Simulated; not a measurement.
**1T-PdTe2 monolayer in a perpendicular field**

Wanted: the out-of-plane response of the 1T-PdTe2 monolayer. A positive field points along +c.

Method: plane-wave DFT, PBE-D3(BJ), built-in PAW.

## 1. The structure

The cell holds 3 atoms: 2 Te and 1 Pd. Its edges and angles: a = 4.030 Å, b = 4.030 Å, c = 36.041 Å, α = 90.0°, β = 90.0°, γ = 120.0°. Vacuum lies along c.

## 2. Relaxation

The starting cell is a guess, so the in-plane lattice and the atoms are relaxed first, with the slab cut off from its images along the normal.

input.yaml reads:

```yaml
crystal:
  lattice:
    - [4.03, 0.0, 0.0]
    - [-2.015, 3.4900823773, 0.0]
    - [0.0, 0.0, 36.0409979678]
  atoms:
    - { symbol: Te, position: [0.6666666667, 0.3333333333, 0.4647485071] }
    - { symbol: Pd, position: [0.0, 0.0, 0.5] }
    - { symbol: Te, position: [0.3333333333, 0.6666666667, 0.5352514929] }
  periodic: [true, true, false]
kpoints:
  mp_grid: { grid: [12, 12, 1] }
hamiltonian:
  xc: pbe
  dispersion: d3bj
scf:
  occupations: { method: fermi_dirac, width: 0.05 }
  convergence: { dr2_threshold: 1.0e-09 }
relax:
  f_tol: 0.004
  max_steps: 90
  cell: {}
output:
  write_potential: true
  write_density: true
  volumetric_format: npy
```

Started as:

```
dft run input.yaml --threads 2 --pin off --max-ram 3072MiB --backend cpu --events-out ev --progress --plain --runs-dir out
```

Numbers of over 12 decimals in the logs are rounded to 6 here.

Log:

```text
Warning: relax.cell: scf.convergence.dr2_threshold = 1e-9 eV is looser than the 1.90746711664e-10 eV advised for a relaxation that steers and ends on the stress (1e-10 eV for each atom of the cell: 3, times the square of relax.cell.stress_2d_tol = 0.05 N/m over 12.5 Å (the atoms' height at the walk's start and 5 Å past either face), 3.987e-2 GPa, over a crystal's default 0.05). What an SCF threshold leaves in a stress goes as its square root, and in the free energy as the threshold itself, and one threshold admits the most on a small cell: [figures from the program's tests cut] Set scf.convergence.dr2_threshold to 1.90746711664e-10 eV or tighter. [rest of the remark cut]
Engine: dft, x86_64-unknown-linux-gnu
Pseudopotentials: kind: paw
Pseudopotential: Te, paw, valence charge 16, recommended cutoff 420 eV (normal), Te.paw
Pseudopotential: Pd, paw, valence charge 18, recommended cutoff 420 eV (normal), Pd.paw
Functional definition: PBE
  parameter kappa = 0.804
  parameter beta = 0.066725
  exchange = pbe_x(kappa = kappa, mu = beta*pi^2/3)
  correlation = pbe_c(beta = beta)
Crystal: 3 atoms, lattice volume = 506.918 Å³
Basis set: ecut = 420 eV, 9961 PW (Γ), exchange–correlation on 54×54×486 points (8 copies of the dense FFT grid, shifted against one another)
Bands: 30, of which v1, the nominal top of the filled ones, is band 25 counted from 1 (24 counted from 0)
Symmetry: 12 space group operations
Space group: P-3m1 (ITA 164), of the structure as read, at distance tolerance 8.0e-5 Å
k-points: 19 of 144
Non-local potential: Te, projectors of the file, l = 0: 2, l = 1: 2, l = 2: 2, l = 3: 2
Non-local potential: Pd, projectors of the file, l = 0: 2, l = 1: 2, l = 2: 2, l = 3: 1
PAW form: soft (Blöchl's): semilocal exchange-correlation on the pseudo side does not see the compensation charge
PAW one-centre angular grid: Te, 590 points (default); XC on 64 Gauss nodes
PAW one-centre angular grid: Pd, 590 points (default); XC on 64 Gauss nodes
Initial density: superposition of atomic densities (neutral atoms: chi_scale 0, normalization atom), corrected by the library's trained network
Initial wavefunctions: pseudopotential atomic-orbital guess
Functional: x = pbe(κ = 0.804, μ = 0.219515), c = pbe(β = 0.066725)
SCF iter   1: F=—  HF=-20934.372994 eV  |F-HF|=—  |Δ(HF+E_count)|=         —  Δρ=1.49e-3  dr2=1.63e-2  ethr=1.77e-3  ⟨swp⟩=17.4  Hψ=4300  notcnv=0
preconditioner: auto → LDOS  [insulator: Δε(μ)=0.411 eV  Ē_g=8.320 eV  σ=0.050 eV  W_gap=0.97  n_scr=50 (ndim 8)  ℏωp=7.7 eV  f_vac=0.813  D(μ)=0.09/eV (n_scr^D=2)  ε∞_Penn≈1.9  β→1.0]
SCF iter   2: F=—  HF=-20934.373846 eV  |F-HF|=—  |Δ(HF+E_count)|=   8.52e-4  Δρ=2.45e-3  dr2=4.74e-2  ethr=3.26e-5  ⟨swp⟩=4.4  Hψ=1786  notcnv=0  defer=1
SCF iter   3: F=—  HF=-20934.366989 eV  |F-HF|=—  |Δ(HF+E_count)|=   6.86e-3  Δρ=3.29e-4  dr2=6.82e-4  ethr=3.26e-5  ⟨swp⟩=3.6  Hψ=1229  notcnv=0  defer=1
SCF iter   4: F=—  HF=-20934.366935 eV  |F-HF|=—  |Δ(HF+E_count)|=   5.36e-5  Δρ=4.31e-5  dr2=1.23e-5  ethr=1.36e-6  ⟨swp⟩=3.2  Hψ=1131  notcnv=0  defer=1
SCF iter   5: F=—  HF=-20934.366929 eV  |F-HF|=—  |Δ(HF+E_count)|=   6.28e-6  Δρ=2.58e-5  dr2=4.86e-6  ethr=2.47e-8  ⟨swp⟩=3.8  Hψ=1314  notcnv=0  defer=1
SCF iter   6: F=—  HF=-20934.367046 eV  |F-HF|=—  |Δ(HF+E_count)|=   1.17e-4  Δρ=7.65e-6  dr2=3.11e-7  ethr=9.72e-9  ⟨swp⟩=3.5  Hψ=1253  notcnv=0  defer=1
SCF iter   7: F=—  HF=-20934.367046 eV  |F-HF|=—  |Δ(HF+E_count)|=   6.54e-8  Δρ=1.35e-6  dr2=1.04e-8  ethr=6.21e-10  ⟨swp⟩=2.3  Hψ=1014  notcnv=0  defer=1
SCF iter   8: F=—  HF=-20934.367046 eV  |F-HF|=—  |Δ(HF+E_count)|=   2.42e-8  Δρ=4.53e-7  dr2=1.48e-9  ethr=2.00e-12  ⟨swp⟩=13.2  Hψ=4529  notcnv=0
SCF iter   9: F=-20934.367046 eV  HF=-20934.367046 eV  |F-HF|=2.04e-10  |Δ(HF+E_count)|=   1.81e-9  Δρ=5.08e-8  dr2=1.50e-11  ethr=2.00e-12  ⟨swp⟩=10.5  Hψ=3737  notcnv=0
SCF 1 converged in 9 iterations: F = -20934.367046 eV  dr2 = 1.50e-11
  greatest PAW one-centre occupation: 0.999 electrons in one spin orbital (limit 2), on the Pd atom at site 1 (counted from 0), in its partial waves of l = 0
relax step   1: F+E_penalty+E_count = -20934.36704590 eV  Δ(F+E_penalty+E_count) = +0.000e0 eV  max|allowed force component| = 9.403e-1 eV/Å  Δτ_max = 0.0000 Å  P = +1.467 N/m  Ω = 506.918 Å³  fix = [c, alpha, beta]  reactions: c +0.000 N/m  (9 SCF iters, accepted)
Crystal: 3 atoms, lattice volume = 506.182 Å³
Basis set: ecut = 420 eV, 9925 PW (Γ), exchange–correlation on 54×54×486 points (8 copies of the dense FFT grid, shifted against one another)
Initial density: handed on by an earlier stage of this run
Initial wavefunctions: those handed on with the density
iter 1 solved again at ethr=6.04e-5 eV; its pass at ethr=3.10e-3 eV (dr2=3.02e-2 eV) is discarded
SCF iter   1: F=—  HF=-20934.390251 eV  |F-HF|=—  |Δ(HF+E_count)|=         —  Δρ=3.61e-3  dr2=3.27e-2  ethr=6.04e-5  ⟨swp⟩=3.1  Hψ=4124  notcnv=0
preconditioner: auto → LDOS  [metal: Δε(μ)=0.101 eV  Ē_g=7.881 eV  σ=0.050 eV  W_gap=0.43  n_scr=50 (ndim 8)  ℏωp=7.7 eV  f_vac=0.801  D(μ)=0.66/eV (n_scr^D=4)  β→1.0]
SCF iter   2: F=—  HF=-20934.396172 eV  |F-HF|=—  |Δ(HF+E_count)|=   5.92e-3  Δρ=1.62e-3  dr2=3.71e-2  ethr=6.04e-5  ⟨swp⟩=4.3  Hψ=1432  notcnv=0  defer=1
SCF iter   3: F=—  HF=-20934.389981 eV  |F-HF|=—  |Δ(HF+E_count)|=   6.19e-3  Δρ=9.34e-4  dr2=1.12e-2  ethr=6.04e-5  ⟨swp⟩=3.4  Hψ=1281  notcnv=0
SCF iter   4: F=—  HF=-20934.388557 eV  |F-HF|=—  |Δ(HF+E_count)|=   1.42e-3  Δρ=2.37e-4  dr2=7.83e-4  ethr=2.24e-5  ⟨swp⟩=2.6  Hψ=941  notcnv=0  defer=1
SCF iter   5: F=—  HF=-20934.388381 eV  |F-HF|=—  |Δ(HF+E_count)|=   1.76e-4  Δρ=6.57e-5  dr2=3.87e-5  ethr=1.57e-6  ⟨swp⟩=3.5  Hψ=1200  notcnv=0  defer=1
SCF iter   6: F=—  HF=-20934.388417 eV  |F-HF|=—  |Δ(HF+E_count)|=   3.59e-5  Δρ=1.28e-5  dr2=1.25e-6  ethr=7.74e-8  ⟨swp⟩=2.6  Hψ=883  notcnv=0  defer=1
SCF iter   7: F=—  HF=-20934.388535 eV  |F-HF|=—  |Δ(HF+E_count)|=   1.18e-4  Δρ=3.79e-6  dr2=6.75e-8  ethr=2.51e-9  ⟨swp⟩=3.6  Hψ=1231  notcnv=0  defer=1
SCF iter   8: F=—  HF=-20934.388535 eV  |F-HF|=—  |Δ(HF+E_count)|=   6.76e-8  Δρ=8.00e-7  dr2=2.22e-9  ethr=1.35e-10  ⟨swp⟩=3.5  Hψ=1232  notcnv=0  defer=1
SCF iter   9: F=-20934.388535 eV  HF=-20934.388535 eV  |F-HF|=3.02e-9  |Δ(HF+E_count)|=   8.41e-9  Δρ=1.58e-7  dr2=1.19e-10  ethr=2.00e-12  ⟨swp⟩=11.7  Hψ=3942  notcnv=0
SCF 2 converged in 9 iterations: F = -20934.388535 eV  dr2 = 1.19e-10
relax step   2: F+E_penalty+E_count = -20934.38853479 eV  Δ(F+E_penalty+E_count) = -2.149e-2 eV  max|allowed force component| = 7.123e-1 eV/Å  Δτ_max = 0.1949 Å  P = -2.810 N/m  Ω = 506.182 Å³  energy of the carried Pulay correction = +2.672e-5 eV  fix = [c, alpha, beta]  reactions: c -0.000 N/m  (9 SCF iters, accepted)
Crystal: 3 atoms, lattice volume = 498.161 Å³
Basis set: ecut = 420 eV, 9841 PW (Γ), exchange–correlation on 54×54×486 points (8 copies of the dense FFT grid, shifted against one another)
iter 1 solved again at ethr=3.18e-5 eV; its pass at ethr=3.10e-3 eV (dr2=1.59e-2 eV) is discarded
SCF iter   1: F=—  HF=-20934.469605 eV  |F-HF|=—  |Δ(HF+E_count)|=         —  Δρ=1.55e-3  dr2=1.37e-2  ethr=3.18e-5  ⟨swp⟩=2.4  Hψ=3897  notcnv=0
preconditioner: auto → LDOS  [insulator: Δε(μ)=0.225 eV  Ē_g=8.083 eV  σ=0.050 eV  W_gap=0.78  n_scr=50 (ndim 8)  ℏωp=7.8 eV  f_vac=0.806  D(μ)=0.26/eV (n_scr^D=2)  ε∞_Penn≈1.9  β→1.0]
SCF iter   2: F=—  HF=-20934.483561 eV  |F-HF|=—  |Δ(HF+E_count)|=   1.40e-2  Δρ=3.39e-3  dr2=1.06e-1  ethr=2.75e-5  ⟨swp⟩=3.3  Hψ=1379  notcnv=0  recentre
SCF iter   3: F=—  HF=-20934.468239 eV  |F-HF|=—  |Δ(HF+E_count)|=   1.53e-2  Δρ=7.88e-4  dr2=3.32e-3  ethr=2.75e-5  ⟨swp⟩=3.4  Hψ=1488  notcnv=0  defer=1
SCF iter   4: F=—  HF=-20934.467949 eV  |F-HF|=—  |Δ(HF+E_count)|=   2.89e-4  Δρ=1.14e-4  dr2=6.65e-5  ethr=6.64e-6  ⟨swp⟩=2.3  Hψ=856  notcnv=0  defer=1
SCF iter   5: F=—  HF=-20934.467912 eV  |F-HF|=—  |Δ(HF+E_count)|=   3.72e-5  Δρ=2.76e-5  dr2=4.44e-6  ethr=1.33e-7  ⟨swp⟩=4.3  Hψ=1424  notcnv=0  defer=1
SCF iter   6: F=—  HF=-20934.468032 eV  |F-HF|=—  |Δ(HF+E_count)|=   1.20e-4  Δρ=9.68e-6  dr2=4.52e-7  ethr=8.88e-9  ⟨swp⟩=3.5  Hψ=1186  notcnv=0  defer=1
SCF iter   7: F=—  HF=-20934.468032 eV  |F-HF|=—  |Δ(HF+E_count)|=   4.30e-7  Δρ=1.25e-6  dr2=3.84e-9  ethr=9.03e-10  ⟨swp⟩=2.4  Hψ=1092  notcnv=0  defer=1
SCF iter   8: F=-20934.468032 eV  HF=-20934.468032 eV  |F-HF|=1.85e-9  |Δ(HF+E_count)|=   3.40e-8  Δρ=2.88e-7  dr2=3.07e-10  ethr=2.00e-12  ⟨swp⟩=13.0  Hψ=4632  notcnv=0
SCF 3 converged in 8 iterations: F = -20934.468032 eV  dr2 = 3.07e-10
relax step   3: F+E_penalty+E_count = -20934.46803239 eV  Δ(F+E_penalty+E_count) = -7.950e-2 eV  max|allowed force component| = 9.466e-2 eV/Å  Δτ_max = 0.0649 Å  P = -0.738 N/m  Ω = 498.161 Å³  energy of the carried Pulay correction = +3.205e-4 eV  fix = [c, alpha, beta]  reactions: c -0.000 N/m  (8 SCF iters, accepted)
[...]
relax step   4: F+E_penalty+E_count = -20934.47207874 eV  Δ(F+E_penalty+E_count) = -4.046e-3 eV  max|allowed force component| = 3.482e-2 eV/Å  Δτ_max = 0.0033 Å  P = -0.088 N/m  Ω = 493.085 Å³  energy of the carried Pulay correction = +5.088e-4 eV  fix = [c, alpha, beta]  reactions: c -0.000 N/m  (7 SCF iters, accepted)
[...]
relax step   5: F+E_penalty+E_count = -20934.47273657 eV  Δ(F+E_penalty+E_count) = -6.578e-4 eV  max|allowed force component| = 1.692e-2 eV/Å  Δτ_max = 0.0075 Å  P = -0.013 N/m  Ω = 490.893 Å³  energy of the carried Pulay correction = +5.908e-4 eV  fix = [c, alpha, beta]  reactions: c -0.000 N/m  (6 SCF iters, accepted)
[...]
relax step   6: F+E_penalty+E_count = -20934.47286388 eV  Δ(F+E_penalty+E_count) = -1.273e-4 eV  max|allowed force component| = 6.713e-4 eV/Å  Δτ_max = 0.0043 Å  P = -0.008 N/m  Ω = 489.957 Å³  energy of the carried Pulay correction = +6.258e-4 eV  fix = [c, alpha, beta]  reactions: c -0.000 N/m  (6 SCF iters, accepted)
Initial wavefunctions: pseudopotential atomic-orbital guess (no wavefunctions were taken with the density)
iter 1 solved again at ethr=2.38e-6 eV; its pass at ethr=3.10e-3 eV (dr2=1.19e-3 eV) is discarded
SCF iter   1: F=—  HF=-20934.472107 eV  |F-HF|=—  |Δ(HF+E_count)|=         —  Δρ=2.19e-5  dr2=3.72e-7  ethr=2.38e-6  ⟨swp⟩=5.1  Hψ=6047  notcnv=0
eigensolver tolerance schedule: the retry pair's looser diagonalisation over-reported the residual by 3202.55 of it (diagonalisation noise at an unbounded share of the residual, at the tolerance the schedule requests for it); recorded, not acted on — ethr = c·dr2/N_el stays at c = 1.0e-1
preconditioner: auto → LDOS  [insulator: Δε(μ)=0.130 eV  Ē_g=8.165 eV  σ=0.050 eV  W_gap=0.53  n_scr=50 (ndim 8)  ℏωp=7.9 eV  f_vac=0.805  D(μ)=0.50/eV (n_scr^D=4)  ε∞_Penn≈1.9  β→1.0]
SCF iter   2: F=—  HF=-20934.472213 eV  |F-HF|=—  |Δ(HF+E_count)|=   1.06e-4  Δρ=5.71e-6  dr2=1.65e-7  ethr=7.44e-10  ⟨swp⟩=4.8  Hψ=1790  notcnv=0
SCF iter   3: F=—  HF=-20934.472213 eV  |F-HF|=—  |Δ(HF+E_count)|=   1.49e-8  Δρ=6.87e-6  dr2=3.93e-7  ethr=3.29e-10  ⟨swp⟩=3.0  Hψ=1165  notcnv=0
SCF iter   4: F=—  HF=-20934.472213 eV  |F-HF|=—  |Δ(HF+E_count)|=   1.80e-8  Δρ=1.42e-6  dr2=1.64e-8  ethr=3.29e-10  ⟨swp⟩=2.5  Hψ=815  notcnv=0
SCF iter   5: F=—  HF=-20934.472213 eV  |F-HF|=—  |Δ(HF+E_count)|=   2.43e-9  Δρ=5.53e-7  dr2=2.06e-9  ethr=3.29e-11  ⟨swp⟩=3.1  Hψ=1208  notcnv=0
SCF iter   6: F=-20934.472213 eV  HF=-20934.472213 eV  |F-HF|=7.28e-12  |Δ(HF+E_count)|=  6.00e-10  Δρ=6.10e-8  dr2=4.34e-11  ethr=2.00e-12  ⟨swp⟩=17.6  Hψ=4599  notcnv=0
SCF 7 converged in 6 iterations: F = -20934.472213 eV  dr2 = 4.34e-11
relax step   7: F+E_penalty+E_count = -20934.47221279 eV  Δ(F+E_penalty+E_count) = +6.511e-4 eV  max|allowed force component| = 7.108e-4 eV/Å  Δτ_max = 0.0000 Å  P = -0.006 N/m  Ω = 489.957 Å³  fix = [c, alpha, beta]  reactions: c -0.000 N/m  stress off target by 6.32e-3 N/m on what of the cell is left free  SCF on the basis re-selected at this cell (its energy is not comparable with the rows above)  (6 SCF iters)
basis re-selected at this cell: Δ(F+E_penalty+E_count) = +6.511e-4 eV, ΔP = +0.002 N/m vs the last step (what re-selecting the basis moved, of the pressure what is left beyond the Pulay correction that the steps carried, after the strain that the cell walked since its last selection, with what the two solves' SCF thresholds leave and, on support functions, any second-order correction that the steps lacked; it is no m [...]
SCF converged after 6 iterations
Free energy (F): -20934.472213 eV
Harris-Foulkes:  -20934.472213 eV  (|F-HF|=7.28e-12)
Internal energy: -20934.467437 eV  (E = F + TS)
E sigma→0 (E₀):  -20934.469825 eV
Entropy (-TS):   -0.004776 eV (-1.592 meV/atom)
Fermi energy:    -4.452579 eV
--- Per-component energies (eV) ---
  E_band       = -1551.096641
  E_kinetic    = 874.251003
  E_local      = -131159.108234  (includes V_loc(G=0)·N_el)
  E_nonlocal   = -404.577239
  E_hartree    = 65323.592532
  E_xc         = -417.154045
  E_vxc        = -419.739200  (∫ρ·V_xc dr)
  E_paw        = -13074.702316  (= ΣΔE_a)
  E_vpaw       = -1089.108630  (= ΣTr[D̂ρ^β])
  E_aug_tail   = -0.000181  (compensation charges beyond the density's cutoff)
  E_ewald      = 57924.225364
  E_disp       = -0.994322  (pairwise vdW)
  E_smearing   = -0.004776  (= −TS)
  E_closure    = 0.000000  (closes the sum)
  Σ components = -20934.472213   (vs F -20934.472213, Δ=0.00e0)
--- Forces (eV/Å), atoms counted from 1 ---
  atom   1  Te     0.00000000     0.00000000    -0.00071081
  atom   2  Pd    -0.00000000     0.00000000     0.00000000
  atom   3  Te     0.00000000    -0.00000000     0.00071081
  max |Σ_I F_I| component: 4.21e-30 eV/Å
--- 2D stress c σ (N/m, compression-positive) ---
       -0.006320       0.000000      -0.000000
        0.000000      -0.006320      -0.000000
       -0.000000      -0.000000      -0.000000
  P = ½ c Tr σ = -0.0063 N/m
--- Band table (eV; the first three rows and the last of 19) ---
  k-point 0: bands = [... 21 lower, -6.6758, -5.3875, -4.4856, -4.4856, -2.8067, -2.8067, -0.7432, -0.5182, ... 1 higher]
  k-point 1: bands = [... 21 lower, -6.7406, -5.2825, -4.8355, -4.5855, -3.2661, -2.8827, -0.5987, -0.3782, ... 1 higher]
  k-point 2: bands = [... 21 lower, -6.9552, -5.5638, -5.0051, -4.8933, -4.0826, -3.0084, -0.2929, -0.1335, ... 1 higher]
  k-point 18: bands = [... 21 lower, -7.8814, -7.1554, -6.6109, -6.6109, -4.0417, -4.0417, 0.3326, 1.8201, ... 1 higher]
  the weakly bound empty levels are not read free of the cell's end (no_gap_told)
--- Relaxed structure (6 steps of the walk, 6 accepted, 1 SCFs on fresh bases) ---
  F+E_penalty+E_count = -20934.47221279 eV   max|allowed force component| = 7.108e-4 eV/Å   (the final SCF, on the basis selected at the relaxed cell)
  cell:  # Å, volume = 489.9573 Å³
    - [3.962009, 0.0, 0]
    - [-1.981004, 3.431200, 0]
    - [0, 0, 36.0409979678]
  atoms:
    - { symbol: Te, position: [0.666667, 0.333333, 0.460904] }
    - { symbol: Pd, position: [0, 0, 0.5] }
    - { symbol: Te, position: [0.333333, 0.666667, 0.539096] }
```

Wall time 56 s (2 threads of Intel Xeon Platinum 8375C at 2.90GHz (Ice Lake), shared host); peak memory 0.88 GiB.

Relaxation path:

```
step  energy less that of the first step (eV)  largest force component (eV/Å)  volume (Å³)
   1                                   0.0000                          0.9403       506.92
   2                                  -0.0215                          0.7123       506.18
   3                                  -0.1010                          0.0947       498.16
   4                                  -0.1050                          0.0348       493.08
   5                                  -0.1057                          0.0169       490.89
   6                                  -0.1058                          0.0007       489.96
  7*                                  -0.1052                          0.0007       489.96
```

Relaxation steps marked * repeat the geometry before them on a plane-wave basis chosen anew for their cell, so energy and pressure can jump there.

The run keeps the 12 symmetry operations that it works with, so distortions that break them were not tested.

```
cell as run  before  after  change
      a (Å)   4.030  3.962  -1.7 %
      b (Å)   4.030  3.962  -1.7 %
```

The atoms that moved most (Å, along periodic axes as changes of fractional coordinates times the final cell, across vacuum about the mean position):

```
atom     dx     dy      dz  length
 Te1  0.000  0.000  -0.139   0.139
 Te3  0.000  0.000   0.139   0.139
```

The relaxed structure:

```xyz
3
Lattice="3.9620 0.0000 0.0000 -1.9810 3.4312 0.0000 0.0000 0.0000 36.0410" Properties=species:S:1:pos:R:3
Te    1.9810    1.1437   16.6114
Pd    0.0000    0.0000   18.0205
Te    0.0000    2.2875   19.4296
```

This step gave:

```yaml
energy_at_zero_smearing: -20934.4698 eV
```

The lattice constant a goes from 4.030 to 3.962 Å.

[end of part 1 of 3]

[Logs are printed without paths, hosts, clocks, repeated set-up lines and the standing remarks that a program may print on its own settings, such as how far it seeks lower states.]

[Hosts, paths, dates, database ids (printed as entryN), source tags and the programs' standing remarks are cut or masked in the printed files.]

[Maps of the electrostatic potential energy from the program leave out the sawtooth potential of an applied field or a dipole correction, so their vacuum need not be flat; planar profiles and work functions include it.]
